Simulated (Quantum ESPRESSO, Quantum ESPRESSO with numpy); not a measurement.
## GaAs: Seebeck coefficient, 300 K against p-type doping, fitted and tested on a withheld row

System: GaAs, 1 Ga and 1 As in the cell, space group F-43m. Cell as run: a = 3.999, b = 3.999, c = 3.999 Å, angles 60.0, 60.0, 60.0°, 2 atoms. From the study “GaAs: band edges, effective masses and transport”.

Method: DFT PBEsol, scalar-relativistic, plane waves, GBRV ultrasoft pseudopotentials (Quantum ESPRESSO 7.5). Settings shared by all rows: cutoff 45 Ry. The valence top is 3-fold degenerate, so holes have several branches whose masses depend on direction. Spin–orbit coupling, left out here, would split a branch off, which lowers the hole density of states and the p-type Seebeck coefficient. Semilocal functionals usually give gaps that are too small, and light masses that are too light along with them. Spin–orbit coupling is left out, which can shift and split bands of the heavier elements.

Mean of the diagonal.

Results; the value marked ? is withheld:

```csv
p-type doping (cm⁻³),"Seebeck coefficient, 300 K (μV/K)"
1.000e17,735.9
1.000e18,538.2
3.000e18,444.0
1.000e19,?
3.000e19,252.4
1.000e20,158.9
3.000e20,79.5
1.000e21,36.9
```

What Seebeck coefficient, 300 K should the row at p-type doping = 1.000e19 cm⁻³ hold? Fit a suitable law to the other rows.

**Law.** For a non-degenerate semiconductor the Seebeck coefficient moves by (k/e) ln 10 = 198 μV/K for each decade of carriers, a straight line in log10 n. Only rows with |S| over 200 μV/K (a picked bound, near the onset of degeneracy) and past any maximum of |S| are used. In symbols, S = c0 + c1 log10 n, with Seebeck coefficient, 300 K in μV/K.

**Fit.** Least squares on 4 rows: the means are 18.2385 for log10 n and 492.625 for the value; the sums about the means are Sxx = 3.18153 and Sxy = -621.281. So c1 = Sxy/Sxx = -195.278 and c0 = 492.625 − c1 × 18.2385 = 4054.2.

```csv
p-type doping (cm⁻³),log10 n,computed,fit,computed − fit
1.000e17,17,735.9,734.47,1.43
1.000e18,18,538.2,539.20,-1.00
3.000e18,18.477,444.0,446.05,-2.05
3.000e19,19.477,252.4,250.77,1.63
```

The slope is -195 μV/K a decade, 98 % of the non-degenerate 198.

**Prediction.** At p-type doping = 1.000e19 cm⁻³, log10 n = 19, so the law predicts 343.92 μV/K. The computed value is 342.2 μV/K, 1.72 below the prediction (0.5 % of it). The row lies between fitted rows, so this is an interpolation. The miss is about equal to the rms residual of the fit, 1.57.

Wall times in the study that this comes from, which may hold more runs than are used here (Quantum ESPRESSO's pw.x, PBEsol, GaAs, 2 atoms, cutoff 45 Ry), all on 8 MPI ranks of AMD EPYC 9B45 (Zen 5), shared host:

| run | k-mesh | dense mesh | runs | wall time |
| --- | --- | --- | --- | --- |
| SCF | 6×6×6 | – | 1 | 2.4 s |
| cell relaxation | 10×10×10 | – | 1 | 9.4 s |
| SCF | 10×10×10 | – | 1 | 3.6 s |
| states at fixed density | 18×18×18 | 18×18×18 | 1 | 5.7 s |
| bands at fixed density | – | – | 4 | 2.2 to 7 s each |

Each time is that of one step. Some steps read the files of earlier runs, which need not all be listed here.

[Launcher and loader lines and one remark on files are left out of these logs.]

[Logs are printed without paths, hosts, clocks, repeated set-up lines and the standing remarks that a program may print on its own settings, such as how far it seeks lower states.]

[Hosts, paths, dates, database ids (printed as entryN), source tags and the programs' standing remarks are cut or masked in the printed files.]
